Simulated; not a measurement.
## Lattice dynamics of BiCl3 (model cell, started as ReO3 type)

Aim: the vibrations of BiCl3 (model cell, started as ReO3 type), their spectra, and whether the structure is stable.

Method: DFT PBE, scalar-relativistic, plane waves, PAW.

The structure was built from a prototype and need not be the compound's stable phase.

## (1) Starting point

It takes space group Pm-3m (No. 221, cubic). Conventional cell: a = 5.510 Å, b = 5.510 Å, c = 5.510 Å, α = 90.00°, β = 90.00°, γ = 90.00°. Bi has 6 Cl at 2.75 Å nearest. Cl has 2 Bi at 2.75 Å nearest. Farther neighbours and most contacts between anions are not listed.

## (2) Bringing the structure to rest

Harmonic phonons are second derivatives at a point where the forces vanish, and they are wanted at zero stress, so atoms and cell are relaxed first.

input.yaml

```yaml
crystal:
  lattice:
    - [5.5096, 0.0, 0.0]
    - [0.0, 5.5096, 0.0]
    - [0.0, 0.0, 5.5096]
  atoms:
    - { symbol: Bi, position: [0.0, 0.0, 0.0] }
    - { symbol: Cl, position: [0.5, 0.0, 0.0] }
    - { symbol: Cl, position: [0.0, 0.5, 0.0] }
    - { symbol: Cl, position: [0.0, 0.0, 0.5] }
kpoints:
  mp_grid: { grid: [4, 4, 4] }
hamiltonian:
  xc: pbe
scf:
  occupations: { method: gaussian, width: 0.02 }
output:
  forces: true
  stress: true
  eigenvalues: true
relax:
  adjacent_minimum: "off"
  f_tol: 0.005
  max_steps: 80
  cell: { stress_tol: 0.05 }
```

The run is started by

```bash
dft run input.yaml --threads 4 --pin off --max-ram 7168MiB --backend cpu --events-out ev --progress --plain --runs-dir out
```

Numbers of over 12 decimals in the logs are rounded to 6 here.

The program printed:

```text
Engine: dft, aarch64-unknown-linux-gnu
Pseudopotentials: kind: paw
Pseudopotential: Bi, paw, valence charge 15, recommended cutoff 420 eV (normal), Bi.paw
Pseudopotential: Cl, paw, valence charge 7, recommended cutoff 420 eV (normal), Cl.paw
Functional definition: PBE
  parameter kappa = 0.804
  parameter beta = 0.066725
  exchange = pbe_x(kappa = kappa, mu = beta*pi^2/3)
  correlation = pbe_c(beta = beta)
Crystal: 4 atoms, lattice volume = 167.248 Å³
Basis set: ecut = 420 eV, 3239 PW (Γ), exchange–correlation on 80×80×80 points (8 copies of the dense FFT grid, shifted against one another)
Bands: 22, of which v1, the nominal top of the filled ones, is band 18 counted from 1 (17 counted from 0)
Symmetry: 48 space group operations
Space group: Pm-3m (ITA 221), of the structure as read, at distance tolerance 5.5e-5 Å
k-points: 10 of 64
Non-local potential: Bi, projectors of the file, l = 0: 2, l = 1: 2, l = 2: 2, l = 3: 2
Non-local potential: Cl, projectors of the file, l = 0: 2, l = 1: 2, l = 2: 2
PAW form: soft (Blöchl's): semilocal exchange-correlation on the pseudo side does not see the compensation charge
PAW one-centre angular grid: Bi, 590 points (default); XC on 64 Gauss nodes
PAW one-centre angular grid: Cl, 110 points (default); XC on 64 Gauss nodes
Initial density: superposition of atomic densities (neutral atoms: chi_scale 0, normalization atom), corrected by the library's trained network
Initial wavefunctions: pseudopotential atomic-orbital guess
Functional: x = pbe(κ = 0.804, μ = 0.219515), c = pbe(β = 0.066725)
SCF iter   1: F=—  HF=-15638.645169 eV  |F-HF|=—  |Δ(HF+E_count)|=         —  Δρ=1.48e-3  dr2=1.08e-2  ethr=1.77e-3  ⟨swp⟩=8.3  Hψ=1262  notcnv=0
preconditioner: auto → Resta (q_TF=auto, 2.112 Å⁻¹)  ε∞=3.2  [insulator: Δε(μ)=1.399 eV  Ē_g=9.880 eV  σ=0.020 eV  W_gap=1.00  n_scr=26 (ndim 8)  ℏωp=14.6 eV  f_vac=0.310  D(μ)=0.00/eV (n_scr^D=0)  ε∞_Penn≈3.2  vacuum switching on, ρ_ref=7.1e-3 e/Å³]
SCF iter   2: F=—  HF=-15638.644998 eV  |F-HF|=—  |Δ(HF+E_count)|=   1.71e-4  Δρ=7.25e-4  dr2=2.71e-3  ethr=3.00e-5  ⟨swp⟩=4.0  Hψ=509  notcnv=0
SCF iter   3: F=—  HF=-15638.646638 eV  |F-HF|=—  |Δ(HF+E_count)|=   1.64e-3  Δρ=2.38e-4  dr2=2.50e-4  ethr=7.51e-6  ⟨swp⟩=4.6  Hψ=405  notcnv=0
SCF iter   4: F=—  HF=-15638.646562 eV  |F-HF|=—  |Δ(HF+E_count)|=   7.55e-5  Δρ=7.29e-5  dr2=1.13e-5  ethr=6.95e-7  ⟨swp⟩=2.4  Hψ=372  notcnv=0
SCF iter   5: F=—  HF=-15638.646577 eV  |F-HF|=—  |Δ(HF+E_count)|=   1.55e-5  Δρ=1.18e-5  dr2=4.87e-7  ethr=3.13e-8  ⟨swp⟩=2.2  Hψ=346  notcnv=0
SCF iter   6: F=-15638.646578 eV  HF=-15638.646578 eV  |F-HF|=6.64e-9  |Δ(HF+E_count)|=   1.33e-7  Δρ=2.89e-6  dr2=1.00e-8  ethr=2.78e-10  ⟨swp⟩=7.0  Hψ=1038  notcnv=0
SCF 1 converged in 6 iterations: F = -15638.646578 eV  dr2 = 1.00e-8
  greatest PAW one-centre occupation: 0.991 electrons in one spin orbital (limit 2), on the Bi atom at site 0 (counted from 0), in its partial waves of l = 2
relax step   1: F+E_penalty+E_count = -15638.64657763 eV  Δ(F+E_penalty+E_count) = +0.000e0 eV  max|allowed force component| = 4.667e-30 eV/Å  Δτ_max = 0.0000 Å  P = -1.050 GPa  Ω = 167.248 Å³  (6 SCF iters, dr2 threshold 1.00e-7 eV, accepted)
Crystal: 4 atoms, lattice volume = 160.827 Å³
Basis set: ecut = 420 eV, 3119 PW (Γ), exchange–correlation on 80×80×80 points (8 copies of the dense FFT grid, shifted against one another)
Initial density: handed on by an earlier stage of this run
Initial wavefunctions: those handed on with the density
iter 1 solved again at ethr=1.39e-5 eV; its pass at ethr=3.10e-3 eV (dr2=5.01e-3 eV) is discarded
SCF iter   1: F=—  HF=-15638.668395 eV  |F-HF|=—  |Δ(HF+E_count)|=         —  Δρ=1.06e-3  dr2=4.65e-3  ethr=1.39e-5  ⟨swp⟩=2.1  Hψ=1394  notcnv=0
preconditioner: auto → Resta (q_TF=auto, 2.126 Å⁻¹)  ε∞=3.2  [insulator: Δε(μ)=1.230 eV  Ē_g=10.022 eV  σ=0.020 eV  W_gap=1.00  n_scr=26 (ndim 8)  ℏωp=14.9 eV  f_vac=0.300  D(μ)=0.00/eV (n_scr^D=0)  ε∞_Penn≈3.2]
SCF iter   2: F=—  HF=-15638.666938 eV  |F-HF|=—  |Δ(HF+E_count)|=   1.46e-3  Δρ=5.95e-4  dr2=1.11e-3  ethr=1.29e-5  ⟨swp⟩=3.1  Hψ=402  notcnv=0
SCF iter   3: F=—  HF=-15638.666543 eV  |F-HF|=—  |Δ(HF+E_count)|=   3.94e-4  Δρ=1.41e-4  dr2=7.59e-5  ethr=3.10e-6  ⟨swp⟩=2.9  Hψ=422  notcnv=0
SCF iter   4: F=—  HF=-15638.666519 eV  |F-HF|=—  |Δ(HF+E_count)|=   2.45e-5  Δρ=3.93e-5  dr2=5.17e-6  ethr=2.11e-7  ⟨swp⟩=2.7  Hψ=401  notcnv=0
SCF iter   5: F=-15638.666515 eV  HF=-15638.666516 eV  |F-HF|=1.01e-6  |Δ(HF+E_count)|=   2.81e-6  Δρ=1.10e-5  dr2=3.83e-7  ethr=1.11e-9  ⟨swp⟩=6.5  Hψ=1175  notcnv=0
SCF 2 converged in 5 iterations: F = -15638.666515 eV  dr2 = 3.83e-7
relax step   2: F+E_penalty+E_count = -15638.66651501 eV  Δ(F+E_penalty+E_count) = -1.994e-2 eV  max|allowed force component| = 6.311e-30 eV/Å  Δτ_max = 0.0000 Å  P = +0.119 GPa  Ω = 160.827 Å³  energy of the carried Pulay correction = +4.134e-4 eV  (5 SCF iters, dr2 threshold 4.00e-7 eV, accepted)
Crystal: 4 atoms, lattice volume = 161.460 Å³
iter 1 solved again at ethr=1.64e-7 eV; its pass at ethr=3.10e-3 eV (dr2=5.91e-5 eV) is discarded
SCF iter   1: F=—  HF=-15638.666723 eV  |F-HF|=—  |Δ(HF+E_count)|=         —  Δρ=1.11e-4  dr2=4.97e-5  ethr=1.64e-7  ⟨swp⟩=3.1  Hψ=1354  notcnv=0
preconditioner: auto → Resta (q_TF=auto, 2.125 Å⁻¹)  ε∞=3.2  [insulator: Δε(μ)=1.269 eV  Ē_g=10.020 eV  σ=0.020 eV  W_gap=1.00  n_scr=26 (ndim 8)  ℏωp=14.9 eV  f_vac=0.302  D(μ)=0.00/eV (n_scr^D=0)  ε∞_Penn≈3.2]
SCF iter   2: F=—  HF=-15638.666697 eV  |F-HF|=—  |Δ(HF+E_count)|=   2.61e-5  Δρ=6.31e-5  dr2=1.22e-5  ethr=1.38e-7  ⟨swp⟩=2.6  Hψ=381  notcnv=0
SCF iter   3: F=—  HF=-15638.666694 eV  |F-HF|=—  |Δ(HF+E_count)|=   3.09e-6  Δρ=1.38e-5  dr2=6.20e-7  ethr=3.40e-8  ⟨swp⟩=2.9  Hψ=441  notcnv=0
SCF iter   4: F=—  HF=-15638.666694 eV  |F-HF|=—  |Δ(HF+E_count)|=   7.17e-8  Δρ=3.72e-6  dr2=3.76e-8  ethr=1.72e-9  ⟨swp⟩=2.4  Hψ=356  notcnv=0
SCF iter   5: F=-15638.666694 eV  HF=-15638.666694 eV  |F-HF|=3.14e-9  |Δ(HF+E_count)|=   8.69e-9  Δρ=1.10e-6  dr2=3.01e-9  ethr=9.91e-11  ⟨swp⟩=5.2  Hψ=850  notcnv=0
SCF 3 converged in 5 iterations: F = -15638.666694 eV  dr2 = 3.01e-9
relax step   3: F+E_penalty+E_count = -15638.66669412 eV  Δ(F+E_penalty+E_count) = -1.791e-4 eV  max|allowed force component| = 1.561e-30 eV/Å  Δτ_max = 0.0000 Å  P = -0.008 GPa  Ω = 161.460 Å³  energy of the carried Pulay correction = +3.720e-4 eV  (5 SCF iters, dr2 threshold 3.57e-8 eV, accepted)
Initial wavefunctions: pseudopotential atomic-orbital guess (no wavefunctions were taken with the density)
iter 1 solved again at ethr=1.39e-7 eV; its pass at ethr=3.10e-3 eV (dr2=5.02e-5 eV) is discarded
SCF iter   1: F=—  HF=-15638.666323 eV  |F-HF|=—  |Δ(HF+E_count)|=         —  Δρ=2.76e-5  dr2=2.26e-7  ethr=1.39e-7  ⟨swp⟩=4.0  Hψ=1951  notcnv=0
preconditioner: auto → Resta (q_TF=auto, 2.125 Å⁻¹)  ε∞=3.2  [insulator: Δε(μ)=1.266 eV  Ē_g=10.018 eV  σ=0.020 eV  W_gap=1.00  n_scr=26 (ndim 8)  ℏωp=14.9 eV  f_vac=0.300  D(μ)=0.00/eV (n_scr^D=0)  ε∞_Penn≈3.2]
SCF iter   2: F=—  HF=-15638.666309 eV  |F-HF|=—  |Δ(HF+E_count)|=   1.41e-5  Δρ=1.33e-5  dr2=4.59e-8  ethr=6.28e-10  ⟨swp⟩=2.1  Hψ=388  notcnv=0
SCF iter   3: F=—  HF=-15638.666309 eV  |F-HF|=—  |Δ(HF+E_count)|=   6.24e-8  Δρ=2.01e-6  dr2=1.38e-9  ethr=1.27e-10  ⟨swp⟩=2.1  Hψ=356  notcnv=0
SCF iter   4: F=—  HF=-15638.666309 eV  |F-HF|=—  |Δ(HF+E_count)|=   1.19e-9  Δρ=1.96e-7  dr2=8.54e-11  ethr=3.83e-12  ⟨swp⟩=2.4  Hψ=382  notcnv=0
SCF iter   5: F=-15638.666309 eV  HF=-15638.666309 eV  |F-HF|=7.09e-11  |Δ(HF+E_count)|=  1.06e-10  Δρ=5.57e-8  dr2=1.75e-11  ethr=1.00e-12  ⟨swp⟩=6.0  Hψ=994  notcnv=0
SCF 4 converged in 5 iterations: F = -15638.666309 eV  dr2 = 1.75e-11
relax step   4: F+E_penalty+E_count = -15638.66630912 eV  Δ(F+E_penalty+E_count) = +3.850e-4 eV  max|allowed force component| = 1.372e-30 eV/Å  Δτ_max = 0.0000 Å  P = -0.007 GPa  Ω = 161.460 Å³  stress off target by 7.42e-3 GPa  SCF on the basis re-selected at this cell (its energy is not comparable with the rows above)  (5 SCF iters)
basis re-selected at this cell: Δ(F+E_penalty+E_count) = +3.850e-4 eV, ΔP = +0.000 GPa vs the last step (what re-selecting the basis moved, of the pressure what is left beyond the Pulay correction that the steps carried, after the strain that the cell walked since its last selection, with what the two solves' SCF thresholds leave and, on support functions, any second-order correction that the steps lacked; it is no m [...]
SCF converged after 5 iterations
Free energy (F): -15638.666309 eV
Harris-Foulkes:  -15638.666309 eV  (|F-HF|=7.09e-11)
Internal energy: -15638.666309 eV  (E = F + TS)
E sigma→0 (E₀):  -15638.666309 eV
Fermi energy:    1.197003 eV
--- Per-component energies (eV) ---
  E_band       = -353.951364
  E_kinetic    = 780.755478
  E_local      = -3510.196304  (includes V_loc(G=0)·N_el)
  E_nonlocal   = 649.272444
  E_hartree    = 1255.864315
  E_xc         = -471.941833
  E_vxc        = -508.838613  (∫ρ·V_xc dr)
  E_paw        = -12640.508574  (= ΣΔE_a)
  E_vpaw       = -276.672971  (= ΣTr[D̂ρ^β])
  E_aug_tail   = -0.000144  (compensation charges beyond the density's cutoff)
  E_ewald      = -1701.911690
  E_smearing   = -0.000000  (= −TS)
  E_closure    = 0.000000  (closes the sum)
  Σ components = -15638.666309   (vs F -15638.666309, Δ=0.00e0)
--- Forces (eV/Å), atoms counted from 1 ---
  atom   1  Bi     0.00000000     0.00000000    -0.00000000
  atom   2  Cl    -0.00000000     0.00000000     0.00000000
  atom   3  Cl     0.00000000    -0.00000000    -0.00000000
  atom   4  Cl     0.00000000     0.00000000    -0.00000000
  max |Σ_I F_I| component: 1.87e-30 eV/Å
--- Stress (GPa, compression-positive) ---
       -0.007420      -0.000000      -0.000000
       -0.000000      -0.007420       0.000000
       -0.000000       0.000000      -0.007420
  P = ⅓ Tr σ = -0.0074 GPa (-0.074 kbar)
--- Band table (eV; the first three rows and the last of 10) ---
  k-point 0: bands = [... 14 lower, -0.9445, -0.8968, -0.8968, -0.8968, 6.1039, 6.5240, 6.5240, 6.5240]
  k-point 1: bands = [... 14 lower, -0.9902, -0.9323, -0.9156, -0.9156, 4.7441, 6.1988, 6.1988, 6.5984]
  k-point 2: bands = [... 14 lower, -0.9672, -0.9448, -0.9160, -0.9160, 2.8725, 5.9900, 5.9900, 7.6647]
  k-point 9: bands = [... 14 lower, -0.4286, -0.4286, -0.4286, 0.5639, 1.8304, 1.8304, 1.8304, 7.4442]
--- Relaxed structure (3 steps of the walk, 3 accepted, 1 SCFs on fresh bases) ---
  F+E_penalty+E_count = -15638.66630912 eV   max|allowed force component| = 1.372e-30 eV/Å   (the final SCF, on the basis selected at the relaxed cell)
  cell:  # Å, volume = 161.4602 Å³
    - [5.445300, 0, 0]
    - [0, 5.445300, 0.0]
    - [0, 0.0, 5.445300]
  atoms:
    - { symbol: Bi, position: [0, 0, 0] }
    - { symbol: Cl, position: [0.5, 0, 0] }
    - { symbol: Cl, position: [0, 0.5, 0] }
    - { symbol: Cl, position: [0, 0, 0.5] }
```

Elapsed: 2.5 s, on 4 threads of Arm Neoverse V2, shared host; peak memory 0.44 GiB.

The steps of the relaxation:

```
step  energy less that of the first step (eV)  largest force component (eV/Å)  pressure (GPa)  volume (Å³)
   1                                   0.0000                          0.0000           -1.05       167.25
   2                                  -0.0199                          0.0000            0.12       160.83
   3                                  -0.0201                          0.0000           -0.01       161.46
  4*                                  -0.0197                          0.0000           -0.01       161.46
```

Relaxation steps marked * repeat the geometry before them on a plane-wave basis chosen anew for their cell, so energy and pressure can jump there.

Forces are held to the 48 operations that the run works with; a distortion that breaks them can't arise in this run.

```
conventional cell, symmetrised  before  after  change
                         a (Å)   5.510  5.445  -1.2 %
                         b (Å)   5.510  5.445  -1.2 %
                         c (Å)   5.510  5.445  -1.2 %
              volume (Å³/atom)   41.81  40.37  -3.5 %
```

The relaxed structure:

```cif
data_structure
_symmetry_space_group_name_H-M 'P 1'
_symmetry_Int_Tables_number 1
_cell_length_a 5.4453
_cell_length_b 5.4453
_cell_length_c 5.4453
_cell_angle_alpha 90.000
_cell_angle_beta 90.000
_cell_angle_gamma 90.000
_cell_volume 161.46
loop_
_atom_site_label
_atom_site_type_symbol
_atom_site_fract_x
_atom_site_fract_y
_atom_site_fract_z
_atom_site_occupancy
Bi1 Bi 0.00000 0.00000 0.00000 1
Cl2 Cl 0.50000 0.00000 0.00000 1
Cl3 Cl 0.00000 0.50000 0.00000 1
Cl4 Cl 0.00000 0.00000 0.50000 1
```

Numbers from this step:

| Property | Result |
| --- | --- |
| pressure | -0.007420 GPa |
| gap on the k-mesh | 1.266 eV |
| volume per atom | 40.37 Å³ |
| direct gap on mesh | 1.266 eV |

In this step the volume went from 41.81 to 40.37 Å³/atom.

## (3) Relaxing to small forces for the phonons

Phonons need a cell at rest on their own settings, so the relaxation is repeated with tight tolerances on forces and stress, using the mesh and the filling of the phonon run that follows.

input.yaml, the sections that differ from step 2:

```yaml
crystal:
  lattice:
    - [5.4453001121, 0.0, 0.0]
    - [0.0, 5.4453001121, 0.0]
    - [0.0, 0.0, 5.4453001121]
  atoms:
    - { symbol: Bi, position: [0.0, 0.0, 0.0] }
    - { symbol: Cl, position: [0.5, 0.0, 0.0] }
    - { symbol: Cl, position: [0.0, 0.5, 0.0] }
    - { symbol: Cl, position: [0.0, 0.0, 0.5] }
scf:
  occupations: { method: fixed }
relax:
  adjacent_minimum: "off"
  f_tol: 0.001
  max_steps: 60
  cell: { stress_tol: 0.01 }
# kpoints, hamiltonian, output: as in step 2
```

The program printed:

```text
[...]
Crystal: 4 atoms, lattice volume = 161.460 Å³
Basis set: ecut = 420 eV, 3119 PW (Γ), exchange–correlation on 80×80×80 points (8 copies of the dense FFT grid, shifted against one another)
Bands: 22, of which v1, the nominal top of the filled ones, is band 18 counted from 1 (17 counted from 0)
Symmetry: 48 space group operations
[...]
k-points: 10 of 64
[...]
--- Relaxed structure (1 steps of the walk, 1 accepted, 1 SCFs on fresh bases) ---
[...]
cell:  # Å, volume = 161.4602 Å³
    - [5.4453001121, 0.0, 0.0]
    - [0.0, 5.4453001121, 0.0]
    - [0.0, 0.0, 5.4453001121]
  atoms:
    - { symbol: Bi, position: [0.0, 0.0, 0.0] }
    - { symbol: Cl, position: [0.5, 0.0, 0.0] }
    - { symbol: Cl, position: [0.0, 0.5, 0.0] }
    - { symbol: Cl, position: [0.0, 0.0, 0.5] }
[key lines of the parts left out:]
SCF converged after 6 iterations
Free energy (F): -15638.666309 eV
Fermi energy:    0.563927 eV
P = ⅓ Tr σ = -0.0074 GPa (-0.074 kbar)
```

Wall time 1.3 s (4 threads); peak memory 0.43 GiB.

Little changed from the start: no atom moved by 0.005 Å and no cell edge by 0.1 %.

This step gave:

```yaml
pressure: -0.007421 GPa
```

The forces vanish by symmetry and the pressure is -0.007 GPa, within the tolerances set. The cell now holds 40.37 Å³/atom.

[end of part 1 of 3]

[Logs are printed without paths, hosts, clocks, repeated set-up lines and the standing remarks that a program may print on its own settings, such as how far it seeks lower states.]

[Hosts, paths, dates, database ids (printed as entryN), source tags and the programs' standing remarks are cut or masked in the printed files.]
